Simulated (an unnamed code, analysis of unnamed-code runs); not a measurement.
## Moving an added electron between Cr sites in SrCrF4 (I4/mcm)

Aim: the energy barrier that a trapped electron meets when it moves from one Cr atom to another one nearby in SrCrF4 (I4/mcm). The model is a cell of 48 host atoms.

Program: the unnamed code. Level of theory: plane-wave PAW DFT, PBEsol+U; relaxation of all atoms of a supercell at fixed charge in a uniform background; PAW set soft_1. Results are calculated unless marked as measured.

### Step 1. Set-up

The cell holds 48 atoms: 8 Sr, 8 Cr and 32 F. Its edges and angles: a = 8.014 Å, b = 8.014 Å, c = 10.882 Å, α = 90.0°, β = 90.0°, γ = 90.0°. It derives from SrCrF4 (space group I4/mcm). Nearest the centre at fractional (0.500, 0.750, 0.500): F26 at 1.49 Å, F34 at 1.49 Å, Cr12 at 2.00 Å, Cr14 at 2.00 Å, F48 at 2.82 Å, F44 at 2.82 Å, F32 at 2.82 Å, F40 at 2.82 Å.

Hubbard terms: Cr d 4.5 eV. They were chosen, not fitted, to curb self-interaction in the shells named, the trial site's among them. The two sites are Cr12 and Cr14. The cell's shortest repeat is 8.0 Å. The host's moments were started ferromagnetic, high spin; both sites carry the same spin direction.

### Step 2. The cell without the carrier

The neutral cell is relaxed first, from small random displacements, so that bond lengths and moments with the carrier can be set beside those of a relaxed cell without it.

neutral.relax/input.yaml

```yaml
crystal:
  lattice:
    - [5.66676904, 5.66676904, 0.0]
    - [-5.66676904, 5.66676904, 0.0]
    - [0.0, 0.0, 10.88164054]
  atoms:
    - { symbol: Sr, position: [0.0, 0.0, 0.75] }
    - { symbol: Sr, position: [0.0, 0.5, 0.25] }
    - { symbol: Sr, position: [0.5, 0.0, 0.25] }
    - { symbol: Sr, position: [0.5, 0.5, 0.75] }
    - { symbol: Sr, position: [0.0, 0.0, 0.25] }
    - { symbol: Sr, position: [0.0, 0.5, 0.75] }
    - { symbol: Sr, position: [0.5, 0.0, 0.75] }
    - { symbol: Sr, position: [0.5, 0.5, 0.25] }
    - { symbol: Cr, position: [0.25, 0.25, 0.5], spin: 4.0 }
    - { symbol: Cr, position: [0.25, 0.75, 0.0], spin: 4.0 }
    - { symbol: Cr, position: [0.75, 0.25, 0.0], spin: 4.0 }
    - { symbol: Cr, position: [0.75, 0.75, 0.5], spin: 4.0 }
    - { symbol: Cr, position: [0.25, 0.25, 0.0], spin: 4.0 }
    - { symbol: Cr, position: [0.25, 0.75, 0.5], spin: 4.0 }
    - { symbol: Cr, position: [0.75, 0.25, 0.5], spin: 4.0 }
    - { symbol: Cr, position: [0.75, 0.75, 0.0], spin: 4.0 }
    - { symbol: F, position: [0.071581, 0.25, 0.126289] }
    - { symbol: F, position: [0.071581, 0.75, 0.626289] }
    - { symbol: F, position: [0.571581, 0.25, 0.626289] }
    - { symbol: F, position: [0.571581, 0.75, 0.126289] }
    - { symbol: F, position: [0.071581, 0.25, 0.873711] }
    - { symbol: F, position: [0.071581, 0.75, 0.373711] }
    - { symbol: F, position: [0.571581, 0.25, 0.373711] }
    - { symbol: F, position: [0.571581, 0.75, 0.873711] }
    - { symbol: F, position: [0.428419, 0.25, 0.873711] }
    - { symbol: F, position: [0.428419, 0.75, 0.373711] }
    - { symbol: F, position: [0.928419, 0.25, 0.373711] }
    - { symbol: F, position: [0.928419, 0.75, 0.873711] }
    - { symbol: F, position: [0.25, 0.428419, 0.373711] }
    - { symbol: F, position: [0.25, 0.928419, 0.873711] }
    - { symbol: F, position: [0.75, 0.428419, 0.873711] }
    - { symbol: F, position: [0.75, 0.928419, 0.373711] }
    - { symbol: F, position: [0.428419, 0.25, 0.126289] }
    - { symbol: F, position: [0.428419, 0.75, 0.626289] }
    - { symbol: F, position: [0.928419, 0.25, 0.626289] }
    - { symbol: F, position: [0.928419, 0.75, 0.126289] }
    - { symbol: F, position: [0.25, 0.428419, 0.626289] }
    - { symbol: F, position: [0.25, 0.928419, 0.126289] }
    - { symbol: F, position: [0.75, 0.428419, 0.126289] }
    - { symbol: F, position: [0.75, 0.928419, 0.626289] }
    - { symbol: F, position: [0.25, 0.071581, 0.626289] }
    - { symbol: F, position: [0.25, 0.571581, 0.126289] }
    - { symbol: F, position: [0.75, 0.071581, 0.126289] }
    - { symbol: F, position: [0.75, 0.571581, 0.626289] }
    - { symbol: F, position: [0.25, 0.071581, 0.373711] }
    - { symbol: F, position: [0.25, 0.571581, 0.873711] }
    - { symbol: F, position: [0.75, 0.071581, 0.873711] }
    - { symbol: F, position: [0.75, 0.571581, 0.373711] }
basis:
  ecutwfc: 420
  xc_grid: 2
hamiltonian:
  xc: pbesol
  hubbard:
    sites: [{ species: Cr, l: d, u_eff: 4.5 }]
    projectors: ortho-atomic
  pseudopotentials: { kind: paw, paw: { folder: soft_1 }, xc_functional: pbe }
kpoints:
  mp_grid: { grid: [1, 1, 1] }
magnetization:
  spin_polarized: true
  initial_magnetization: 32
  spin_locking: { lock_magnetization: hard }
scf:
  occupations: { method: fermi_dirac, width: 0.01 }
  max_iter: 120
  lower_state_search: "off"
output:
  forces: true
relax:
  f_tol: 0.02
  max_steps: 70
  random_displacement: { amplitude: 0.04, seed: 5998 }
checkpoint:
  write: "../neutral.relax.run"
  compress: false
  write_wavefunctions: true
  write_every: 100000
```

Started as:

```
> dft run input.yaml --threads 4 --pin off --max-ram 9420MiB --backend cpu --events-out ev --progress --plain --runs-dir out
```

Numbers of over 12 decimals in the logs are rounded to 6 here.

The program printed:

```text
[... repeated set-up lines and file paths are left out, and long positions are rounded to six places ...]
Engine: dft, x86_64-unknown-linux-gnu
Pseudopotentials: kind: paw
Pseudopotential: Sr, paw, valence charge 10, recommended cutoff 420 eV (normal), soft_1/Sr.paw
Pseudopotential: Cr, paw, valence charge 14, recommended cutoff 420 eV (normal), soft_1/Cr.paw
Pseudopotential: F, paw, valence charge 7, recommended cutoff 420 eV (normal), soft_1/F.paw
Functional definition: PBEsol
  exchange = pbesol_x
  correlation = pbesol_c
Crystal: 48 atoms, lattice volume = 698.868 Å³
Basis set: ecut = 420 eV, 13653 PW (Γ), exchange–correlation on 108×108×150 points (8 copies of the dense FFT grid, shifted against one another)
Bands: 272, of which v1, the nominal top of the filled ones, is band 208 counted from 1 (207 counted from 0)
Symmetry: 1 space group operations
k-points: 1
Non-local potential: Sr, projectors of the file, l = 0: 3, l = 1: 2, l = 2: 2
Non-local potential: Cr, projectors of the file, l = 0: 3, l = 1: 2, l = 2: 3, l = 3: 1
Non-local potential: F, projectors of the file, l = 0: 2, l = 1: 2, l = 2: 1
PAW form: soft (Blöchl's): semilocal exchange-correlation on the pseudo side does not see the compensation charge
PAW frozen core: Sr, regenerated for the run's functional, and the local potential with it (the file was generated under x = pbe(κ = 0.804, μ = 0.219515), c = pbe(β = 0.066725))
PAW frozen core: Cr, regenerated for the run's functional, and the local potential with it (the file was generated under x = pbe(κ = 0.804, μ = 0.219515), c = pbe(β = 0.066725))
[...]
[... 1 atom left out ...]
  atom  34  F      0.00065182     0.00074934     0.00464656
  [... 5 atoms left out ...]
  atom  40  F      0.00338770     0.00064963    -0.00074152
  [... 3 atoms left out ...]
  atom  44  F     -0.00195044     0.00412393    -0.00322378
  [... 3 atoms left out ...]
  atom  48  F      0.00361390     0.00023862     0.00075630
  max |Σ_I F_I| component: 5.15e-5 eV/Å
--- Band table (eV) ---
  k-point 0 ↑: bands = ["-65.3931", "-65.3929", "-65.3921", "-65.3918", [... 264 left out ...] "14.5551", "14.5557", "14.5703", "14.5709"]
  k-point 0 ↓: bands = ["-61.6209", "-61.6205", "-61.6199", "-61.6196", [... 264 left out ...] "14.6709", "14.7107", "14.7113", "14.7628"]
Occupation matrices written to <dir>
--- Relaxed structure (4 steps of the walk, 4 accepted, 0 SCFs on fresh bases) ---
  F+E_penalty+E_count = -80393.06298789 eV   max|allowed force component| = 1.227e-2 eV/Å
  atoms:
    - { symbol: Sr, position: [2.7170976642290233e-5, -0.000372, 0.750545] }
    - { symbol: Sr, position: [0.000327, 0.499613, 0.249968] }
    [... 4 atoms left out ...]
    - { symbol: Sr, position: [0.499801, -0.000520, 0.750040] }
    - { symbol: Sr, position: [0.500502, 0.499790, 0.250222] }
    [... 3 atoms left out ...]
    - { symbol: Cr, position: [0.751252, 0.749749, 0.500296] }
    [... 1 atom left out ...]
    - { symbol: Cr, position: [0.249676, 0.749705, 0.500064] }
    [... 11 atoms left out ...]
    - { symbol: F, position: [0.428570, 0.749656, 0.373748] }
    [... 5 atoms left out ...]
    - { symbol: F, position: [0.750413, 0.929426, 0.374566] }
    [... 1 atom left out ...]
    - { symbol: F, position: [0.428815, 0.749658, 0.626141] }
    [... 5 atoms left out ...]
    - { symbol: F, position: [0.750061, 0.928617, 0.626649] }
    [... 3 atoms left out ...]
    - { symbol: F, position: [0.750093, 0.570109, 0.626093] }
    [... 3 atoms left out ...]
    - { symbol: F, position: [0.750457, 0.571155, 0.373759] }
[key lines of the parts left out:]
SCF converged after 5 iterations
Magnetization: 32.0000 μB (224.0000 up, 192.0000 down)
Free energy (F): -80393.062988 eV
Fermi energy:    7.363612 (↑ 7.416374, ↓ 6.189410) eV
```

It took 24 s on 4 threads of Intel Xeon at 2.60GHz (Ice Lake), shared host; peak memory 1.4 GiB.

The largest displacement from an ideal site is 0.016 Å.

### Step 3. The electron on the first site

The nearest neighbour or neighbours of the site start displaced and the site's starting moment is changed by the carrier's spin, since a carrier doesn't trap itself in the undistorted lattice.

A.relax/input.yaml

```yaml
crystal:
  lattice:
    - [5.66676904, 5.66676904, 0.0]
    - [-5.66676904, 5.66676904, 0.0]
    - [0.0, 0.0, 10.88164054]
  atoms:
    - { symbol: Sr, position: [2.7e-05, -0.000372, 0.750545] }
    - { symbol: Sr, position: [0.000327, 0.499613, 0.249968] }
    - { symbol: Sr, position: [0.500382, -0.000308, 0.250334] }
    - { symbol: Sr, position: [0.499853, 0.499594, 0.749821] }
    - { symbol: Sr, position: [0.00033, -0.000256, 0.250033] }
    - { symbol: Sr, position: [-4.4e-05, 0.4995, 0.750247] }
    - { symbol: Sr, position: [0.499801, -0.00052, 0.75004] }
    - { symbol: Sr, position: [0.500502, 0.49979, 0.250222] }
    - { symbol: Cr, position: [0.249202, 0.249628, 0.500073], spin: 4.0 }
    - { symbol: Cr, position: [0.250197, 0.74957, 0.000137], spin: 4.0 }
    - { symbol: Cr, position: [0.749299, 0.249608, -9.0e-06], spin: 4.0 }
    - { symbol: Cr, position: [0.751252, 0.749749, 0.500296], spin: 5.0 }
    - { symbol: Cr, position: [0.250663, 0.249632, 0.000251], spin: 4.0 }
    - { symbol: Cr, position: [0.249676, 0.749705, 0.500064], spin: 4.0 }
    - { symbol: Cr, position: [0.750373, 0.249126, 0.500262], spin: 4.0 }
    - { symbol: Cr, position: [0.750073, 0.749799, 0.00012], spin: 4.0 }
    - { symbol: F, position: [0.072314, 0.249484, 0.126865] }
    - { symbol: F, position: [0.070067, 0.749738, 0.625953] }
    - { symbol: F, position: [0.570766, 0.249272, 0.626023] }
    - { symbol: F, position: [0.571513, 0.749806, 0.126656] }
    - { symbol: F, position: [0.071016, 0.249651, 0.874458] }
    - { symbol: F, position: [0.070415, 0.749694, 0.374039] }
    - { symbol: F, position: [0.57207, 0.249802, 0.373623] }
    - { symbol: F, position: [0.570428, 0.749358, 0.874302] }
    - { symbol: F, position: [0.429516, 0.249753, 0.873901] }
    - { symbol: F, position: [0.42857, 0.749656, 0.373748] }
    - { symbol: F, position: [0.930299, 0.249893, 0.37456] }
    - { symbol: F, position: [0.929058, 0.74947, 0.873896] }
    - { symbol: F, position: [0.250408, 0.428777, 0.37391] }
    - { symbol: F, position: [0.249984, 0.929067, 0.874253] }
    - { symbol: F, position: [0.749786, 0.428358, 0.873529] }
    - { symbol: F, position: [0.750413, 0.94019, 0.366846] }
    - { symbol: F, position: [0.430489, 0.249601, 0.125949] }
    - { symbol: F, position: [0.428815, 0.749658, 0.626141] }
    - { symbol: F, position: [0.929278, 0.249324, 0.626545] }
    - { symbol: F, position: [0.929749, 0.749852, 0.125928] }
    - { symbol: F, position: [0.249709, 0.428915, 0.626108] }
    - { symbol: F, position: [0.250461, 0.928581, 0.12639] }
    - { symbol: F, position: [0.750571, 0.429182, 0.125795] }
    - { symbol: F, position: [0.750061, 0.939381, 0.634368] }
    - { symbol: F, position: [0.249681, 0.07037, 0.626153] }
    - { symbol: F, position: [0.250437, 0.57013, 0.126054] }
    - { symbol: F, position: [0.750501, 0.070895, 0.126423] }
    - { symbol: F, position: [0.750093, 0.559344, 0.633812] }
    - { symbol: F, position: [0.250317, 0.070532, 0.37397] }
    - { symbol: F, position: [0.249939, 0.570719, 0.873744] }
    - { symbol: F, position: [0.749669, 0.069909, 0.874279] }
    - { symbol: F, position: [0.750457, 0.56039, 0.366039] }
total_charge: -1
basis:
  ecutwfc: 420
  xc_grid: 2
hamiltonian:
  xc: pbesol
  hubbard:
    sites: [{ species: Cr, l: d, u_eff: 4.5 }]
    projectors: ortho-atomic
  pseudopotentials: { kind: paw, paw: { folder: soft_1 }, xc_functional: pbe }
kpoints:
  mp_grid: { grid: [1, 1, 1] }
magnetization:
  spin_polarized: true
  initial_magnetization: 33
  spin_locking: { lock_magnetization: hard }
scf:
  occupations: { method: fermi_dirac, width: 0.01 }
  max_iter: 120
  lower_state_search: "off"
output:
  forces: true
relax:
  f_tol: 0.015
  max_steps: 70
  escape_saddle: false
checkpoint:
  write: "../A.relax.run"
  compress: false
  write_wavefunctions: true
  write_every: 100000
```

The program printed:

```text
[...]
Crystal: 48 atoms, lattice volume = 698.868 Å³
Basis set: ecut = 420 eV, 13653 PW (Γ), exchange–correlation on 108×108×150 points (8 copies of the dense FFT grid, shifted against one another)
Bands: 273, of which v1, the nominal top of the filled ones, is band 209 counted from 1 (208 counted from 0)
Symmetry: 1 space group operations
[...]
k-points: 1
[...]
Starting moments: Σ|m| = 33 μB on 8 of 48 sites
[...]
SCF iter   1: F=—  HF=-80426.932653 eV  |F-HF|=—  |Δ(HF+E_count)|=         —  Δρ=1.05e-1 (↑1.05e-1 ↓9.01e-2)  dr2=2.24e2  dr2_m=2.51e0  M=33.000 μB ∫|m|=37.853 μB  β_m=0.30  ethr=3.10e-3  ⟨swp⟩=10.5  Hψ=3040  notcnv=0  defer=13
[...]
SCF iter  19: F=-80383.636939 eV  HF=-80383.636940 eV  |F-HF|=1.18e-6  |Δ(HF+E_count)|=   4.79e-7  Δρ=1.58e-5 (↑1.58e-5 ↓2.98e-6)  dr2=2.43e-6  dr2_m=3.59e-7  M=33.000 μB ∫|m|=33.934 μB  ethr=1.35e-9  ⟨swp⟩=2.0  Hψ=1495  notcnv=0
SCF 1 converged in 19 iterations: F = -80383.636939 eV  dr2 = 2.43e-6
[...]
relax step   1: F+E_penalty+E_count = -80383.63693865 eV  Δ(F+E_penalty+E_count) = +0.000e0 eV  max|allowed force component| = 1.444e-1 eV/Å  Δτ_max = 0.0000 Å  (19 SCF iters, dr2 threshold 5.63e-6 eV, accepted)
[...]
relax step   2: F+E_penalty+E_count = -80383.69411019 eV  Δ(F+E_penalty+E_count) = -5.717e-2 eV  max|allowed force component| = 2.150e-1 eV/Å  Δτ_max = 0.0468 Å  (12 SCF iters, dr2 threshold 1.30e-6 eV, accepted)
relax step   3: F+E_penalty+E_count = -80383.74300235 eV  Δ(F+E_penalty+E_count) = -4.889e-2 eV  max|allowed force component| = 1.598e-1 eV/Å  Δτ_max = 0.0420 Å  (10 SCF iters, dr2 threshold 2.89e-6 eV, accepted)
relax step   4: F+E_penalty+E_count = -80383.67529166 eV  Δ(F+E_penalty+E_count) = +6.771e-2 eV  max|allowed force component| = 3.987e-1 eV/Å  Δτ_max = 0.1237 Å  (7 SCF iters, dr2 threshold 1.41e-5 eV, rejected (line search))
relax step   5: F+E_penalty+E_count = -80383.79283685 eV  Δ(F+E_penalty+E_count) = -4.983e-2 eV  max|allowed force component| = 1.222e-1 eV/Å  Δτ_max = 0.0491 Å  (10 SCF iters, accepted)
relax step   6: F+E_penalty+E_count = -80383.79765255 eV  Δ(F+E_penalty+E_count) = -4.816e-3 eV  max|allowed force component| = 8.243e-2 eV/Å  Δτ_max = 0.0257 Å  (6 SCF iters, dr2 threshold 8.24e-6 eV, accepted)
relax step   7: F+E_penalty+E_count = -80383.80551559 eV  Δ(F+E_penalty+E_count) = -7.863e-3 eV  max|allowed force component| = 5.596e-2 eV/Å  Δτ_max = 0.0248 Å  (6 SCF iters, dr2 threshold 3.09e-6 eV, accepted)
relax step   8: F+E_penalty+E_count = -80383.80763360 eV  Δ(F+E_penalty+E_count) = -2.118e-3 eV  max|allowed force component| = 1.480e-2 eV/Å  Δτ_max = 0.0082 Å  (4 SCF iters, dr2 threshold 1.43e-6 eV, accepted)
[...]
SCF iter   4: F=-80383.807635 eV  HF=-80383.807635 eV  |F-HF|=3.84e-8  |Δ(HF+E_count)|=   1.64e-7  Δρ=2.44e-6 (↑2.44e-6 ↓1.10e-6)  dr2=1.80e-8  dr2_m=7.93e-9  M=33.000 μB ∫|m|=33.867 μB  ethr=2.40e-11  ⟨swp⟩=3.5  Hψ=1491  notcnv=0
SCF 9 converged in 4 iterations: F = -80383.807635 eV  dr2 = 1.80e-8
relax step   9: F+E_penalty+E_count = -80383.80763455 eV  Δ(F+E_penalty+E_count) = -9.517e-7 eV  max|allowed force component| = 1.472e-2 eV/Å  Δτ_max = 0.0000 Å  (4 SCF iters, accepted)
NSCF: frozen V_eff on 1 k-points
[...]
SCF converged after 4 iterations
Magnetization: 33.0000 μB (225.0000 up, 192.0000 down)
Absolute magnetization: 33.9108 μB (∫|ρ↑−ρ↓|, with the PAW one-centre terms)
[...]
Per-site moments (μB) at R_I (Å): [(0.00154501, 0.976610), (0.00154569, 0.976778), (0.00156339, 0.976523), [... 45 left out ...]
Free energy (F): -80383.807635 eV
[...]
Internal energy: -80383.807635 eV  (E = F + TS)
E sigma→0 (E₀):  -80383.807635 eV
Fermi energy:    9.027730 (↑ 9.049024, ↓ 6.347200) eV
[...]
--- Forces (eV/Å), atoms counted from 1 ---
  atom   1  Sr    -0.00509842    -0.00110265    -0.00030168
  atom   2  Sr     0.00007780    -0.00271490     0.00257088
  atom   3  Sr     0.00205309     0.00244105     0.00601571
  [... 3 atoms left out ...]
  atom   7  Sr    -0.00020956     0.00191272    -0.00344839
  [... 4 atoms left out ...]
  atom  12  Cr     0.00099522     0.00028649     0.00023781
  [... 1 atom left out ...]
  atom  14  Cr    -0.00296845    -0.00342537    -0.00054847
  [... 11 atoms left out ...]
  atom  26  F      0.00606106     0.00848752    -0.00111717
  [... 5 atoms left out ...]
  atom  32  F     -0.00282822     0.00348041     0.00621335
  [... 1 atom left out ...]
  atom  34  F      0.00815937     0.00623464     0.00013598
  [... 5 atoms left out ...]
  atom  40  F     -0.00089601    -0.00059316    -0.00903490
  [... 3 atoms left out ...]
  atom  44  F      0.00282504    -0.00446322    -0.00728677
  [... 3 atoms left out ...]
  atom  48  F     -0.00036030     0.00123995     0.00831426
  max |Σ_I F_I| component: 1.62e-5 eV/Å
--- Band table (eV) ---
[...]
Occupation matrices written to <dir>
--- Relaxed structure (9 steps of the walk, 8 accepted, 0 SCFs on fresh bases) ---
  F+E_penalty+E_count = -80383.80763455 eV   max|allowed force component| = 1.472e-2 eV/Å
  atoms:
    - { symbol: Sr, position: [-0.001339, -0.000164, 0.748198] }
    - { symbol: Sr, position: [-0.001348, 0.499405, 0.252058] }
    - { symbol: Sr, position: [0.501772, 0.000308, 0.252043] }
    [... 3 atoms left out ...]
    - { symbol: Sr, position: [0.501732, -0.000121, 0.748233] }
    [... 4 atoms left out ...]
    - { symbol: Cr, position: [0.750036, 0.749639, 0.500100] }
    [... 1 atom left out ...]
    - { symbol: Cr, position: [0.250259, 0.749653, 0.500135] }
    [... 11 atoms left out ...]
    - { symbol: F, position: [0.423531, 0.749791, 0.370438] }
    [... 5 atoms left out ...]
    - { symbol: F, position: [0.750183, 0.957443, 0.365455] }
    [... 1 atom left out ...]
    - { symbol: F, position: [0.423422, 0.749500, 0.629910] }
    [... 5 atoms left out ...]
    - { symbol: F, position: [0.750187, 0.955322, 0.635168] }
    [... 3 atoms left out ...]
    - { symbol: F, position: [0.750214, 0.542055, 0.634941] }
    [... 3 atoms left out ...]
    - { symbol: F, position: [0.750169, 0.543797, 0.365176] }
```

Elapsed: 56 s, on 4 threads; peak memory 1.4 GiB.

The steps of the relaxation:

| step | energy less that of the first step (eV) | largest force component (eV/Å) |
| --- | --- | --- |
| 1 | 0.0000 | 0.1444 |
| 2 | -0.0572 | 0.2150 |
| 3 | -0.1061 | 0.1598 |
| 4 | -0.0384 | 0.3987 |
| 5 | -0.1559 | 0.1222 |
| 6 | -0.1607 | 0.0824 |
| 7 | -0.1686 | 0.0560 |
| 8 | -0.1707 | 0.0148 |
| 9 | -0.1707 | 0.0147 |

Relaxation step 4 was tried and not accepted.

The atoms that moved most (Å):

| atom | dx | dy | dz | length |
| --- | --- | --- | --- | --- |
| F44 | 0.099 | -0.097 | 0.012 | 0.139 |
| F32 | -0.099 | 0.096 | -0.015 | 0.139 |
| F48 | 0.092 | -0.096 | -0.009 | 0.133 |
| F40 | -0.090 | 0.091 | 0.009 | 0.128 |
| F18 | 0.041 | 0.038 | 0.043 | 0.070 |
| F23 | -0.046 | -0.042 | 0.027 | 0.068 |
| F22 | 0.037 | 0.038 | -0.040 | 0.067 |
| F35 | 0.039 | 0.037 | -0.027 | 0.061 |

The moves above count from the input, in which the site's nearest neighbours were already displaced; the distances below compare with the cell without the carrier.

Distances from Cr12 without and with the electron:

| atom | without (Å) | with (Å) |
| --- | --- | --- |
| F48 | 1.99 | 2.21 |
| F40 | 1.99 | 2.21 |
| F32 | 1.99 | 2.22 |
| F44 | 1.99 | 2.22 |

The largest changes of the moments are 0.73 μB on Cr12, 0.05 μB on Cr15 and 0.01 μB on F44. The largest part sits on the chosen site.

(Part 1 of 2 ends here.)

[Logs are printed without paths, hosts, clocks, repeated set-up lines and the standing remarks that a program may print on its own settings, such as how far it seeks lower states.]

[Hosts, paths, dates, database ids (printed as entryN), source tags and the programs' standing remarks are cut or masked in the printed files.]
